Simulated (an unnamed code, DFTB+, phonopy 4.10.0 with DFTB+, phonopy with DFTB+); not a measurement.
# PN (Fm-3m once relaxed): a ladder of cost for phonons, part 2 of 3

What does a cheap method lose on the vibrations of PN (Fm-3m once relaxed)?

unnamed code; DFT LDA, scalar-relativistic, plane waves, PAW (first level; the others are named where they enter).

So far. Step 5 (Tight relaxation): Little changed from the start: no atom moved by 0.005 Å and no cell edge by 0.1 %. Step 6 (Reference phonons by linear response): The lowest mode on the 3×3×3 mesh, acoustic ones at Γ apart, is imaginary, 551i cm⁻¹.

The structure was built from a prototype and need not be the compound's stable phase.

**7. Displaced cells, DFTB+ GFN1-xTB**

Moving one atom of a 3×3×3 supercell by 0.01 Å and reading all forces gives a row of force constants; symmetry keeps the number of cells small. Extended tight binding keeps a minimal basis and fitted matrix elements, to save cost against DFT; its parameters were fitted to molecules.

This step: GFN1-xTB tight binding, periodic (DFTB+ 25.1).

Input file forces.py:

```python
import os
import numpy as np
from ase.io import read, write
from ase.units import Rydberg
from ase.calculators.dftb import Dftb
from glob import glob

def calculator(label):
    return Dftb(label=label, directory=label, kpts={'size': (4, 4, 4), 'gamma': True}, Hamiltonian_='xTB', Hamiltonian_Method='GFN1-xTB', Hamiltonian_SCCTolerance=1e-8, Hamiltonian_MaxSCCIterations=200, Hamiltonian_Filling='Fermi { Temperature [K] = 1160 }', Hamiltonian_Mixer='Broyden { MixingParameter = 0.1 }')

forces = []
for name in sorted(glob('POSCAR-*')):
    atoms = read(name, format='vasp')
    atoms.calc = calculator(name.replace('POSCAR', 'disp'))
    forces.append(atoms.get_forces())
    print(name, 'energy', round(atoms.get_potential_energy(), 6), 'eV  largest force', round(float(abs(forces[-1]).max()), 5), 'eV/A', flush=True)
np.save('forces.npy', np.array(forces))
```

Input file POSCAR:

```
P  N 
 1.0000000000000000
     1.5149377642230490    0.8746497244586841    2.4738830101505882
    -1.5149377642230490    0.8746497244586841    2.4738830101505882
     0.0000000000000000   -1.7492994534804367    2.4738830085373000
 P   N  
   1   1
Direct
  0.5000000000000001  0.4999999999999999  0.5000000000000001
  0.0000000000000000 -0.0000000000000000  0.0000000000000000
```

Input file displace.py:

```python
import phonopy
from phonopy.interface.calculator import read_crystal_structure, write_supercells_with_displacements
cell, info = read_crystal_structure('POSCAR', interface_mode='vasp')
ph = phonopy.Phonopy(cell, supercell_matrix=[3, 3, 3], primitive_matrix='P')
ph.generate_displacements(distance=0.01)
write_supercells_with_displacements('vasp', ph.supercell, ph.supercells_with_displacements)
ph.save('phonopy_disp.yaml')
print(len(ph.supercells_with_displacements), 'displaced supercells of', len(ph.supercell), 'atoms')
```

The run is started by

```sh
python displace.py
OMP_NUM_THREADS=2 python forces.py
```

Output:

```text
POSCAR-001 energy -4285.704652 eV  largest force 0.01885 eV/A
POSCAR-002 energy -4285.70476 eV  largest force 0.02899 eV/A
```

Hardware: 2 threads of Intel Xeon Platinum 8375C at 2.90GHz (Ice Lake), shared host.

The largest force components lie between 0.019 and 0.029 eV/Å.

**8. From forces to phonons, DFTB+ GFN1-xTB**

Forces over shifts give the constants, symmetry fills in the rest, and the drift of the forces is removed so that the acoustic modes vanish at Γ. Only wavevectors that fit the supercell are exact.

Input file phonons.py:

```python
import numpy as np
import phonopy

ph = phonopy.load('phonopy_disp.yaml', produce_fc=False, is_nac=False)
f = np.load('forces.npy')
ph.forces = f - f.mean(axis=1, keepdims=True)
ph.produce_force_constants()
ph.symmetrize_force_constants()
ph.run_mesh([3, 3, 3], is_gamma_center=True)
m = ph.get_mesh_dict()
for q, w, x in zip(m['qpoints'], m['weights'], m['frequencies']):
    print('q', np.round(q, 4), 'weight', w, 'THz', np.round(x, 3))
ph.run_mesh([15, 15, 15], is_gamma_center=True)
ph.run_thermal_properties(temperatures=[100, 300], cutoff_frequency=0.05)
for t, F, S, C in zip(*ph.thermal_properties.thermal_properties):
    print(f'T {t:.0f} K  F {F:.3f} kJ/mol  S {S:.3f} J/K/mol  Cv {C:.3f} J/K/mol')
```

The run is started by

```sh
python phonons.py
```

Output:

```text
<dir> DeprecationWarning: get_mesh_dict() is deprecated. Use the mesh property to access the Mesh result object; its qpoints, weights, frequencies, eigenvectors, and group_velocities attributes replace the dict keys.
  m = ph.get_mesh_dict()
q [0. 0. 0.] weight 1 THz [-14.677 -14.677 -14.677  -0.     -0.      0.   ]
q [0.3333 0.     0.    ] weight 8 THz [ 0.525  0.525  7.816  7.816  8.669 17.307]
q [0.3333 0.3333 0.    ] weight 6 THz [-14.668 -14.668  -6.09   -1.771  -1.771  10.864]
q [-0.3333  0.3333  0.    ] weight 12 THz [-15.093  -5.551   4.854   6.858   8.96   12.02 ]
T 100 K  F 5.404 kJ/mol  S 7.960 J/K/mol  Cv 11.523 J/K/mol
T 300 K  F 1.658 kJ/mol  S 28.186 J/K/mol  Cv 24.209 J/K/mol
```

Numbers from this step:

```
share of modes beyond 3i cm⁻¹ on the dense interpolated mesh       : 0.428
lowest frequency on the path                                       : -585.9 cm⁻¹
highest optical zone-centre mode (no LO-TO term)                   : -489.6 cm⁻¹
lowest optical zone-centre mode                                    : -489.6 cm⁻¹
lowest mode on the q mesh (acoustic ones at the zone centre apart) : -503.4 cm⁻¹
```

No LO-TO term; unit eigenvectors of the mass-weighted matrix. Modes at Γ, with each element's share of the kinetic energy (negative means imaginary):

```csv
mode,frequency (cm⁻¹),symmetry,P %,N %
1,-489.6,T1u,31,69
2,-489.6,T1u,31,69
3,-489.6,T1u,31,69
4,0.0,T1u,69,31
5,0.0,T1u,69,31
6,0.0,T1u,69,31
```

Frequencies (cm⁻¹) at each irreducible wavevector; negative means imaginary. Frequencies by wavevector:

```csv
q (fractions),star,mode 1,mode 2,mode 3,mode 4,mode 5,mode 6
0 0 0,1,-489.6,-489.6,-489.6,0,0,0
0.3333 0 0,8,17.52,17.52,260.7,260.7,289.2,577.3
0.3333 0.3333 0,6,-489.3,-489.3,-203.2,-59.09,-59.09,362.4
-0.3333 0.3333 0,12,-503.4,-185.2,161.9,228.7,298.9,400.9
```

Phonopy, no LO-TO term. Phonon branches along the path, in cm⁻¹:

```csv
point,branch 1,branch 2,branch 3,branch 4,branch 5,branch 6
Γ,-490,-490,-490,0,0,0
halfway,-451,-451,-126,-126,203,442
X,-586,-528,-528,-97,-97,172
halfway,-574,-477,-434,-33,67,180
U,-539,-329,127,154,184,232
jump to K,-539,-329,127,154,184,232
halfway,-397,-177,-44,274,280,515
Γ,-490,-490,-490,0,0,0
halfway,-206,-206,85,85,143,420
L,162,162,383,383,459,653
halfway,-280,-231,201,250,364,502
W,-509,-509,87,87,240,415
halfway,-563,-503,-271,-121,177,210
X,-586,-528,-528,-97,-97,172
```

The phonon branches as a text plot (rows in cm⁻¹):

```
    627 |                                      ******
    576 |                     **              *
    524 |                    *  *            *       **
    473 |                   *                    ***   *
    421 |     ***                *          *   *   *   ****
    369 |        *        ** **                ********     *
    318 |    *    *         ****               *    ** *
    266 |                 ***   * *        *  *       * **   *
    214 |   * **   **    ***     *           *       **   **
    163 |    *       ********     *         **   ***   **   *****
    111 |  *    *       **    **   *           **   *   ****
     60 | *             *    *      *      **              *   *
      8 |*             *             ***      *
    -44 | *      **    *        *    ** ****
    -95 |  *    *  ****     * *     *    *   *              ** **
   -147 |   ****         *     * * *      *          *       **
   -199 |   *    *        **    ****        *        *
   -250 |                         *                   *
   -302 |                                * *          *
   -354 |  *      *     **         **     *            *      *
   -405 |                     *****     **             *
   -457 | *******      **    *     **** *               **     *
   -508 |**      *******  ***        ***                 ********
   -560 |           ******                                  *****
         Γ           X  U|K            Γ         L        W     X
```

The phonon density of states has structure finer than the step of the table below, so its rows give means over 50 cm⁻¹, whole bins alone (the curve runs from -594 to 682 cm⁻¹). Peaks (cm⁻¹: height): N -425.7: 0.00615, 337.0: 0.00441, 473.5: 0.00343; P -96.5: 0.00639, 152.4: 0.00683.

Phonopy on the run's constants, 21x21x21 mesh, Gaussian sigma 9.1 cm-1. Phonon density of states against wavenumber; means over each step; values in 1/cm⁻¹/cell:

```csv
wavenumber (cm⁻¹),N,P
-550,0.00120,1.7e-4
-500,0.00400,6.4e-4
-450,0.00561,0.00110
-400,0.00525,0.00111
-350,0.00341,9.8e-4
-300,0.00273,0.00115
-250,0.00171,0.00104
-200,0.00157,0.00209
-150,0.00138,0.00441
-100,0.00134,0.00556
-50,7.5e-4,0.00313
0,2.6e-4,0.00131
50,7.6e-4,0.00345
100,0.00119,0.00538
150,0.00202,0.00632
200,0.00272,0.00545
250,0.00327,0.00442
300,0.00379,0.00410
350,0.00395,0.00420
400,0.00260,0.00215
450,0.00303,8.9e-4
500,0.00298,4.3e-4
550,0.00264,3.3e-4
600,0.00136,1.4e-4
650,3.5e-4,2.0e-5
```

The thermal lines of the log leave the imaginary modes out and are not taken as results.

The highest mode goes from 541 cm⁻¹ in the first level to 653 cm⁻¹ in the same cell, which was relaxed with LDA and not with GFN1-xTB.

**9. Side by side: unnamed-code LDA and DFTB+ GFN1-xTB**

Modes are matched by rank at each shared wavevector, so modes of unlike symmetry can be paired where their order differs.

Worked out from the results:

| Property | Result |
| --- | --- |
| root-mean-square difference | 102.9 cm⁻¹ |
| largest difference | 294.6 cm⁻¹ |
| root-mean-square difference on the path | 123.6 cm⁻¹ |
| largest difference on the path | 369.1 cm⁻¹ |

The 12 of 21 modes that differ most. Frequencies side by side:

```csv
q (reciprocal lattice),mode,unnamed-code LDA (cm⁻¹),DFTB+ GFN1-xTB (cm⁻¹)
0 0 0,1,-550.6,-489.6
0 0 0,2,-550.6,-489.6
0 0 0,3,-550.6,-489.6
0 0 0.3333,1,-41.71,17.52
0 0 0.3333,2,-41.71,17.52
0 0 0.3333,6,469.9,577.3
0 0.3333 0.3333,3,-277.3,-203.2
0 0.3333 0.3333,4,235.5,-59.09
0 0.3333 0.3333,5,235.5,-59.09
0 0.3333 0.3333,6,414,362.4
0 0.3333 -0.3333,2,-231,-185.2
0 0.3333 -0.3333,4,273.6,228.7
```

Lines: unnamed-code LDA. Phonon branches along the path, in cm⁻¹:

```csv
point,branch 1,branch 2,branch 3,branch 4,branch 5,branch 6
Γ,-551,-551,-551,0,0,0
halfway,-439,-439,96,181,181,372
X,-526,-495,-495,220,220,363
halfway,-519,-454,-431,224,244,365
U,-494,-338,-242,245,321,360
K,-494,-338,-242,245,321,360
halfway,-368,-78,139,226,238,400
Γ,-551,-551,-551,0,0,0
halfway,-254,-254,-66,117,117,325
L,162,162,371,371,417,541
halfway,-285,-278,266,310,330,459
W,-468,-468,203,289,297,297
halfway,-512,-466,-329,220,270,360
X,-526,-495,-495,220,220,363
```

The same for DFTB+ GFN1-xTB:

```csv
point,branch 1,branch 2,branch 3,branch 4,branch 5,branch 6
Γ,-490,-490,-490,0,0,0
X,-586,-528,-528,-97,-97,172
U,-539,-329,127,154,184,232
K,-539,-329,127,154,184,232
Γ,-490,-490,-490,0,0,0
L,162,162,383,383,459,653
W,-509,-509,87,87,240,415
X,-586,-528,-528,-97,-97,172
```

The first set of phonon branches as a text plot (rows in cm⁻¹):

```
    627 |
    576 |
    524 |                                      ******
    473 |                     *               *      **
    421 |       ***         ** **            *   ***   *
    369 |      *   *********                    *****   **   ****
    318 |                *  ***  *          *  *    *********
    266 |     *        ** ******              *      **********
    214 |    *  **********  *  ** *        *            ***  ****
    163 |   *  *                ** *      *  *  ***        *
    111 |  *  **                  * *    *  *  *   *
     60 | *  *            **  ** * **** * **        *
      8 |*                           *****          *
    -44 | ***                     *****     * *
    -95 |                    *  *                           *
   -147 |    *  *                            *
   -199 |                   *    **                  *
   -250 |                 **               **                *
   -302 |        *       *        *                   *
   -354 |   *            *     **  *      **                  *
   -405 |         *     *    **  * *      *            **
   -457 |  * *******  **  ***     ***    *               *******
   -508 | ***      *******          *** *                   *****
   -560 |**                          ***
         Γ           X   K             Γ         L        W     X
```

Differences on the mesh leave out the acoustic modes at Γ and count each listed wavevector once.

The largest difference on the solved modes is 294.6 cm⁻¹, 54 % of the first level's largest frequency in size, between 236 and 59i cm⁻¹ as paired by rank.

**10. The level's own cell, DFTB+ GFN1-xTB**

A level has its own equilibrium cell, which is sought here; levels that aren't relaxed below take the first one's cell. 

Input file relax.py:

```python
import os
import numpy as np
from ase.io import read, write
from ase.units import Rydberg
from ase.calculators.dftb import Dftb
from ase.constraints import FixSymmetry
from ase.optimize import BFGS
from ase.filters import FrechetCellFilter

def calculator(label):
    return Dftb(label=label, directory=label, kpts={'size': (12, 12, 12), 'gamma': True}, Hamiltonian_='xTB', Hamiltonian_Method='GFN1-xTB', Hamiltonian_SCCTolerance=1e-8, Hamiltonian_MaxSCCIterations=200, Hamiltonian_Filling='Fermi { Temperature [K] = 1160 }', Hamiltonian_Mixer='Broyden { MixingParameter = 0.1 }')

atoms = read('POSCAR')
atoms.set_constraint(FixSymmetry(atoms))
atoms.calc = calculator('relax')
opt = BFGS(FrechetCellFilter(atoms), trajectory='relax.traj')
if not opt.run(fmax=0.002, steps=60):
    raise RuntimeError('relaxation not converged')
print('cell', atoms.cell.cellpar().round(4), 'volume per atom', round(atoms.get_volume() / len(atoms), 4))
atoms.set_constraint()
if not os.environ.get('OMPI_COMM_WORLD_RANK', '0').strip('0'):
    write('POSCAR_relaxed', atoms, format='vasp', direct=True, parallel=False)
```

POSCAR is that of step 7.

The run is started by

```sh
OMP_NUM_THREADS=2 python relax.py
```

Output:

```text
[clock times left out]
Step          Energy          fmax
BFGS:    0     -158.729652        0.361254
BFGS:    1     -158.732424        0.245866
BFGS:    2     -158.732615        0.004347
BFGS:    3     -158.732546        0.000048
cell [ 3.0548  3.0548  3.0548 60.     60.     60.    ] volume per atom 10.0782
```

The steps of the relaxation:

```csv
step,energy less that of the first step (eV),volume (Å³)
1,0.0000,19.67
2,-0.0028,19.82
3,-0.0030,20.15
4,-0.0029,20.16
```

```csv
"conventional cell, symmetrised",before,after,change
a (Å),4.285,4.320,+0.8 %
b (Å),4.285,4.320,+0.8 %
c (Å),4.285,4.320,+0.8 %
volume (Å³/atom),9.83,10.08,+2.5 %
```

Final coordinates:

```xyz
2
Lattice="1.5274 0.8818 2.4942 -1.5274 0.8818 2.4942 0.0000 -1.7637 2.4942" Properties=species:S:1:pos:R:3 pbc="T T T"
P     0.0000    0.0000    3.7413
N     0.0000    0.0000    0.0000
```

Numbers from this step:

- volume per atom: 10.08 Å³

Its volume is 2.5 % above that of the first level.

**11. Displaced cells, DFTB+ GFN1-xTB (own cell)**

forces.py is that of step 7.

Input file POSCAR:

```
P  N 
 1.0000000000000000
     1.5273770275947125    0.8818315213691910    2.4941962475298300
    -1.5273770275947136    0.8818315213691909    2.4941962475298305
     0.0000000000000000   -1.7636630927383872    2.4941962298521618
 P   N  
   1   1
Direct
  0.5000000000000002  0.4999999999999999  0.4999999999999998
  0.0000000000000000 -0.0000000000000000 -0.0000000000000000
```

displace.py is that of step 7.

The run is started by

```sh
python displace.py
OMP_NUM_THREADS=2 python forces.py
```

Output:

```text
POSCAR-001 energy -4285.778624 eV  largest force 0.01857 eV/A
POSCAR-002 energy -4285.77873 eV  largest force 0.02745 eV/A
```

The largest force components lie between 0.019 and 0.027 eV/Å.

**12. From forces to phonons, DFTB+ GFN1-xTB (own cell)**

phonons.py is that of step 8.

The run is started by

```sh
python phonons.py
```

Output:

```text
<dir> DeprecationWarning: get_mesh_dict() is deprecated. Use the mesh property to access the Mesh result object; its qpoints, weights, frequencies, eigenvectors, and group_velocities attributes replace the dict keys.
  m = ph.get_mesh_dict()
q [0. 0. 0.] weight 1 THz [-14.866 -14.866 -14.866  -0.      0.      0.   ]
q [0.3333 0.     0.    ] weight 8 THz [ 1.382  1.382  7.605  7.605  8.508 17.235]
q [0.3333 0.3333 0.    ] weight 6 THz [-14.217 -14.217  -5.786   2.236   2.236  11.191]
q [-0.3333  0.3333  0.    ] weight 12 THz [-14.662  -5.511   4.645   7.207   8.564  11.647]
T 100 K  F 5.420 kJ/mol  S 8.368 J/K/mol  Cv 12.212 J/K/mol
T 300 K  F 1.487 kJ/mol  S 29.518 J/K/mol  Cv 25.097 J/K/mol
```

Numbers from this step:

| Quantity | Value |
| --- | --- |
| share of modes beyond 3i cm⁻¹ on the dense interpolated mesh | 0.4025 |
| lowest frequency on the path | -562.4 cm⁻¹ |
| highest optical zone-centre mode (no LO-TO term) | -495.9 cm⁻¹ |
| lowest optical zone-centre mode | -495.9 cm⁻¹ |
| lowest mode on the q mesh (acoustic ones at the zone centre apart) | -495.9 cm⁻¹ |

No LO-TO term; unit eigenvectors of the mass-weighted matrix. The modes at Γ (shares of kinetic energy by element, %) (negative means imaginary):

```csv
mode,frequency (cm⁻¹),symmetry,P %,N %
1,-495.9,T1u,31,69
2,-495.9,T1u,31,69
3,-495.9,T1u,31,69
4,0.0,T1u,69,31
5,0.0,T1u,69,31
6,0.0,T1u,69,31
```

Frequencies (cm⁻¹) at each irreducible wavevector; negative means imaginary. Frequencies by wavevector:

```csv
q (fractions),star,mode 1,mode 2,mode 3,mode 4,mode 5,mode 6
0 0 0,1,-495.9,-495.9,-495.9,0,0,0
0.3333 0 0,8,46.09,46.09,253.7,253.7,283.8,574.9
0.3333 0.3333 0,6,-474.2,-474.2,-193,74.6,74.6,373.3
-0.3333 0.3333 0,12,-489.1,-183.8,154.9,240.4,285.6,388.5
```

Phonopy, no LO-TO term. The phonon branches at the labelled points (cm⁻¹):

```csv
point,branch 1,branch 2,branch 3,branch 4,branch 5,branch 6
Γ,-496,-496,-496,0,0,0
halfway,-439,-439,-91,-91,200,444
X,-562,-514,-514,-30,-30,179
halfway,-553,-464,-422,83,93,184
U,-523,-322,112,174,180,225
jump to K,-523,-322,112,174,180,225
halfway,-384,-167,32,270,275,510
Γ,-496,-496,-496,0,0,0
halfway,-208,-208,93,93,142,421
L,163,163,372,372,453,643
halfway,-275,-229,207,252,354,490
W,-495,-495,75,75,234,404
halfway,-544,-489,-268,-106,177,221
X,-562,-514,-514,-30,-30,179
```

The phonon branches as a text plot (rows in cm⁻¹):

```
    618 |                                      ******
    568 |                     **              *
    518 |                    *  *            *       *
    468 |      *            *                    **   *
    417 |     * *                *          *   *  **  *****
    367 |        *        ** **                ********     *
    317 |    *    *         ****               *    ** *
    267 |          *      ***   * *        *  *       * **   *
    216 |   * **    *    ***     *           *       **   **
    166 |    *       *******      *         **   ***   *    *****
    116 |  *    *       *   ****   *        *  **  **   ** *   *
     66 | *      ***   *     *      *      *  *           *
     15 |*      *   * *         *    ***   *               *    *
    -35 | *          *               ** ***                     *
    -85 |  *   *            * *     *    *                  ****
   -135 |   ***          *     * * *      *  *       *
   -186 |   *    *              ****        *        *       *
   -236 |                 **                          *
   -286 |                         *        *          *
   -336 |         *     **               *                    *
   -387 |  *                  *******     *            *
   -437 |   *****      **    *     **   **              *      *
   -487 |***     **** **  ***       *****                ********
   -537 |           ******                                  *****
         Γ           X  U|K            Γ         L        W     X
```

The phonon density of states has structure finer than the step of the table below, so its rows give means over 50 cm⁻¹, whole bins alone (the curve runs from -571 to 672 cm⁻¹). Peaks (cm⁻¹: height): N -414.7: 0.00618, 328.3: 0.00464, 461.2: 0.00338; P -117.5: 0.00503, 109.3: 0.00753.

Phonopy on the run's constants, 21x21x21 mesh, Gaussian sigma 8.9 cm-1. Table of phonon density of states by wavenumber; means over each step; values in 1/cm⁻¹/cell:

```csv
wavenumber (cm⁻¹),N,P
-500,0.00318,5.9e-4
-450,0.00555,0.00118
-400,0.00556,0.00127
-350,0.00380,0.00113
-300,0.00277,0.00121
-250,0.00183,0.00114
-200,0.00158,0.00177
-150,0.00128,0.00359
-100,0.00129,0.00481
-50,7.0e-4,0.00288
0,2.3e-4,0.00107
50,9.5e-4,0.00415
100,0.00137,0.00617
150,0.00224,0.00654
200,0.00286,0.00573
250,0.00347,0.00475
300,0.00408,0.00429
350,0.00401,0.00401
400,0.00267,0.00184
450,0.00303,8.1e-4
500,0.00296,4.6e-4
550,0.00248,3.4e-4
600,0.00120,1.3e-4
```

The thermal lines of the log leave the imaginary modes out and are not taken as results.

The highest mode goes from 541 cm⁻¹ in the first level to 643 cm⁻¹, in a cell 2.5 % larger.

(Continued in part 3 of 3.)

[Host names and launcher messages were left out of these logs when they were recorded.]

[Logs are printed without paths, hosts, clocks, repeated set-up lines and the standing remarks that a program may print on its own settings, such as how far it seeks lower states.]

[Hosts, paths, dates, database ids (printed as entryN), source tags and the programs' standing remarks are cut or masked in the printed files.]
